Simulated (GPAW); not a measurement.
**WSeS (2H monolayer (Janus)): sheet polarisability**

Aim: the sheet polarisability of WSeS (2H monolayer (Janus)), with and without local fields.

Program: GPAW 26.7.0. Level of theory: PBE and many-body steps on it, plane waves. Results are calculated unless marked as measured.

Report form: the programs' logs are mostly left out.

## Step 1: Set-up

The cell holds 3 atoms: 1 W, 1 S and 1 Se. Its edges and angles: a = 3.251 Å, b = 3.251 Å, c = 14.600 Å, α = 90.0°, β = 90.0°, γ = 120.0°. Vacuum lies along c.

Structure file:

```cif
data_structure
_symmetry_space_group_name_H-M 'P 1'
_symmetry_Int_Tables_number 1
_cell_length_a 3.2510
_cell_length_b 3.2510
_cell_length_c 14.6000
_cell_angle_alpha 90.000
_cell_angle_beta 90.000
_cell_angle_gamma 120.000
_cell_volume 133.63
loop_
_atom_site_label
_atom_site_type_symbol
_atom_site_fract_x
_atom_site_fract_y
_atom_site_fract_z
_atom_site_occupancy
W1 W 0.33333 0.66667 0.50401 1
S2 S 0.66667 0.33333 0.60937 1
Se3 Se 0.66667 0.33333 0.38662 1
```

The structure was relaxed with PBE. The runs that relaxed it are not among those shown. Spin-orbit coupling is left out unless a step names it.

## Step 2: Empty states on the mesh, 18×18×1 mesh, 177 bands

This step: GPAW 26.7.0; DFT, PBE, plane waves, PAW.

The sums over transitions need many empty states on a uniform mesh; this step solves for them.

Input file run.py:

```python
import json
import numpy as np
from gpaw.mpi import world
from gpaw import GPAW

calc = GPAW('gs.gpw').fixed_density(kpts={'size': (18, 18, 1), 'gamma': True},
    nbands=206,
    convergence={'bands': 177},
    txt='nscf.txt')
calc.write('full.gpw', mode='all')
res = {}
kpts = calc.get_ibz_k_points()
res['kpts'] = kpts
res['eigenvalues'] = [calc.get_eigenvalues(kpt=k) for k in range(len(kpts))]
res['n_electrons'] = calc.get_number_of_electrons()

if world.rank == 0:
    with open('result.json', 'w') as f:
        json.dump(res, f, default=lambda x: x.tolist())
```

Run with:

```bash
> mpirun -n 4 gpaw python run.py
```

Run time: 3.1 min. Hardware: 4 MPI ranks of Arm Neoverse V1, shared host; peak memory 1.2 GiB.

This step gave:

* gap: 1.700 eV
* k of the valence top: 0.3333, 0.3333, 0
* k of the conduction bottom: 0.3333, 0.3333, 0
* least direct gap: 1.700 eV
* k points computed: 37
* lowest point of the top converged band, above the valence top: 62.8727 eV

On this mesh the gap is 1.700 eV.

## Step 3: RPA response

The response function is computed on a frequency grid, with local fields up to the given cutoff.

This step: linear response, RPA, on PBE, plane waves, PAW.

Input file run.py:

```python
import json
import numpy as np
from gpaw.mpi import world
from gpaw.response.df import DielectricFunction

df = DielectricFunction('full.gpw',
    ecut=50,
    nbands=177,
    eta=0.2,
    frequencies={'type': 'nonlinear', 'domega0': 0.05, 'omega2': 10.0},
    intraband=False,
    truncation='2D',
    txt='df.txt')
res = {'optical': {}, 'eels': []}
for d in 'x':
    y0, y = df.get_polarizability(direction=d, xc='RPA', filename=None)
    res['optical'][d] = [y0.real, y0.imag, y.real, y.imag]
res['w'] = df.get_frequencies()
for q_c in [[0.0555555556, 0, 0], [0.2222222222, 0, 0], [0.5, 0, 0], [0.7777777778, 0, 0], [1.2222222222, 0, 0]]:
    res['eels'].append(df.get_eels_spectrum(q_c=q_c, xc='RPA', filename=None))

if world.rank == 0:
    with open('result.json', 'w') as f:
        json.dump(res, f, default=lambda x: x.tolist())
```

Run with:

```bash
> mpirun -n 4 gpaw python run.py
```

Elapsed: 2 min, on 4 MPI ranks; peak memory 2.1 GiB.

This step gave:

| Quantity | Value |
| --- | --- |
| static polarisability of the sheet (Å) | 6.098 |
| the same without local fields | 6.457 |

The static value is 6.10.

RPA, broadening 0.2 eV. The Im polarisability of the sheet by photon energy; read off at these points:

```csv
photon energy (eV),"xx, no local fields (Å)","xx, local fields (Å)"
0.0,0,0
2.0,3.24,2.80
3.0,8.37,8.49
3.2,8.14,8.85
4.0,7.51,7.47
6.0,4.42,4.02
8.0,2.15,2.05
10.0,2.06,1.76
12.0,1.53,1.31
14.0,0.972,0.839
16.0,0.579,0.535
18.0,0.295,0.487
20.0,0.169,0.280
22.0,0.117,0.189
24.0,0.0765,0.131
26.0,0.0623,0.0851
28.0,0.0487,0.0626
30.0,0.0384,0.0476
32.0,0.0404,0.0428
34.0,0.0343,0.0325
36.0,0.0304,0.0270
38.0,0.0333,0.0235
```

## Step 4: RPA response, local-field cutoff (18×18×1 mesh, 177 bands, screening to 100 eV, broadening 0.2 eV)

Changes to run.py since step 3:

```diff
@@ -6,3 +6,3 @@
 df = DielectricFunction('full.gpw',
-    ecut=50,
+    ecut=100,
     nbands=177,
@@ -18,3 +18,3 @@
 res['w'] = df.get_frequencies()
-for q_c in [[0.0555555556, 0, 0], [0.2222222222, 0, 0], [0.5, 0, 0], [0.7777777778, 0, 0], [1.2222222222, 0, 0]]:
+for q_c in [[0.5, 0, 0]]:
     res['eels'].append(df.get_eels_spectrum(q_c=q_c, xc='RPA', filename=None))
```

Run with:

```bash
> mpirun -n 4 gpaw python run.py
```

It took 57 s on 4 MPI ranks; peak memory 8.1 GiB; 3.8 min of CPU time.

Numbers from this step:

* static polarisability of the sheet (Å): 5.910
* the same without local fields: 6.457

The static value is 5.91.

RPA, broadening 0.2 eV. Im polarisability of the sheet against photon energy; read off at these points:

```csv
photon energy (eV),"xx, no local fields (Å)","xx, local fields (Å)"
0.0,0,0
1.0,0.320,0.270
2.0,3.24,2.59
3.0,8.37,8.12
3.2,8.14,8.87
4.0,7.51,7.28
5.0,5.16,4.66
6.0,4.42,3.90
7.0,3.62,3.54
8.0,2.15,2.07
9.0,1.97,1.87
10.0,2.06,1.80
11.0,2.12,1.84
12.0,1.53,1.33
13.0,1.24,1.08
14.0,0.972,0.858
15.0,0.750,0.684
16.0,0.579,0.543
17.0,0.433,0.419
18.0,0.295,0.487
19.0,0.213,0.328
20.0,0.169,0.279
21.0,0.132,0.226
22.0,0.117,0.189
23.0,0.0980,0.162
24.0,0.0765,0.131
25.0,0.071,0.101
26.0,0.0623,0.0851
27.0,0.0547,0.0788
28.0,0.0487,0.0631
29.0,0.0406,0.0523
30.0,0.0384,0.0486
31.0,0.0414,0.0476
32.0,0.0404,0.0439
33.0,0.0355,0.0359
34.0,0.0343,0.0337
35.0,0.0345,0.0329
36.0,0.0304,0.0278
37.0,0.0316,0.0243
38.0,0.0333,0.0221
39.0,0.0455,0.0214
```

## Step 5: RPA response, fewer bands (18×18×1 mesh, 15 bands, screening to 50 eV, broadening 0.2 eV)

Changes to run.py since step 4:

```diff
@@ -6,4 +6,4 @@
 df = DielectricFunction('full.gpw',
-    ecut=100,
-    nbands=177,
+    ecut=50,
+    nbands=15,
     eta=0.2,
@@ -18,3 +18,3 @@
 res['w'] = df.get_frequencies()
-for q_c in [[0.5, 0, 0]]:
+for q_c in []:
     res['eels'].append(df.get_eels_spectrum(q_c=q_c, xc='RPA', filename=None))
```

Run with:

```bash
> mpirun -n 4 gpaw python run.py
```

It took 5 s on 4 MPI ranks; peak memory 1.4 GiB.

Numbers from this step:

```yaml
static_polarisability_of_the_sheet_a: 3.929
the_same_without_local_fields: 4.122
```

## Step 6: RPA response, scissors (18×18×1 mesh, 177 bands, screening to 50 eV, broadening 0.2 eV)

Changes to run.py since step 5:

```diff
@@ -7,3 +7,3 @@
     ecut=50,
-    nbands=15,
+    nbands=177,
     eta=0.2,
@@ -12,2 +12,3 @@
     truncation='2D',
+    eshift=1.0,
     txt='df.txt')
```

Run with:

```bash
> mpirun -n 4 gpaw python run.py
```

Wall time 16 s (4 MPI ranks); peak memory 1.9 GiB.

Numbers from this step:

* static polarisability of the sheet (Å): 4.880
* the same without local fields: 5.135

The static value is 4.88.

## Step 7: RPA response, unknown integration mode (18×18×1 mesh, 177 bands, screening to 30 eV, broadening 0.2 eV)

Changes to run.py since step 6:

```diff
@@ -6,3 +6,3 @@
 df = DielectricFunction('full.gpw',
-    ecut=50,
+    ecut=30,
     nbands=177,
@@ -12,3 +12,3 @@
     truncation='2D',
-    eshift=1.0,
+    integrationmode='gaussian',
     txt='df.txt')
```

Run with:

```bash
> mpirun -n 4 gpaw python run.py
```

Wall time 12 s (4 MPI ranks); peak memory 0.62 GiB.

The run stopped with an error after 12 s.

The program's words: ValueError: Integration mode "gaussian" not implemented.

The fault put into this input: unknown integration mode.

## Step 8: The runs together

Times are wall times on 4 MPI ranks of Arm Neoverse V1, shared host, good to a factor of about two.

The polarisability of a sheet is α = (ε − 1) L / 4π, with L the height of the cell, and does not depend on L.

```csv
run,static polarisability (Å),without local fields,time
RPA response,6.10,6.46,2 min
"RPA response, local-field cutoff (18×18×1 mesh, 177 bands, screening to 100 eV, broadening 0.2 eV)",5.91,6.46,57 s
"RPA response, fewer bands (18×18×1 mesh, 15 bands, screening to 50 eV, broadening 0.2 eV)",3.93,4.12,5 s
"RPA response, scissors (18×18×1 mesh, 177 bands, screening to 50 eV, broadening 0.2 eV)",4.88,5.13,16 s
```

## Step 9: Outcome

```
RPA response                                                                                       : static polarisability (Å) 6.10
RPA response, local-field cutoff (18×18×1 mesh, 177 bands, screening to 100 eV, broadening 0.2 eV) : static polarisability (Å) 5.91
RPA response, fewer bands (18×18×1 mesh, 15 bands, screening to 50 eV, broadening 0.2 eV)          : static polarisability (Å) 3.93
RPA response, scissors (18×18×1 mesh, 177 bands, screening to 50 eV, broadening 0.2 eV)            : static polarisability (Å) 4.88
```

In words: In the optical limit the electronic static polarisability (Å) is 6.10, against 6.46 without local fields. RPA response, local-field cutoff (18×18×1 mesh, 177 bands, screening to 100 eV, broadening 0.2 eV): static polarisability (Å) = 5.91. RPA response, fewer bands (18×18×1 mesh, 15 bands, screening to 50 eV, broadening 0.2 eV): static polarisability (Å) = 3.93. RPA response, scissors (18×18×1 mesh, 177 bands, screening to 50 eV, broadening 0.2 eV): static polarisability (Å) = 4.88. ε(0) converges slowly with a Γ-centred mesh, and this one is not shown settled. Unless a shift is named, the levels are those of the density functional, and only a kernel with a long-range part can bind an exciton.

[Paths, hosts, dates, memory and timing lines, banners, echoed tables and standing remarks are left out of the program output.]

[Logs are printed without paths, hosts, clocks, repeated set-up lines and the standing remarks that a program may print on its own settings, such as how far it seeks lower states.]

[Runs of the session that timed out or met a known fault of the program may be left out.]

[Hosts, paths, dates, database ids (printed as entryN), source tags and the programs' standing remarks are cut or masked in the printed files.]
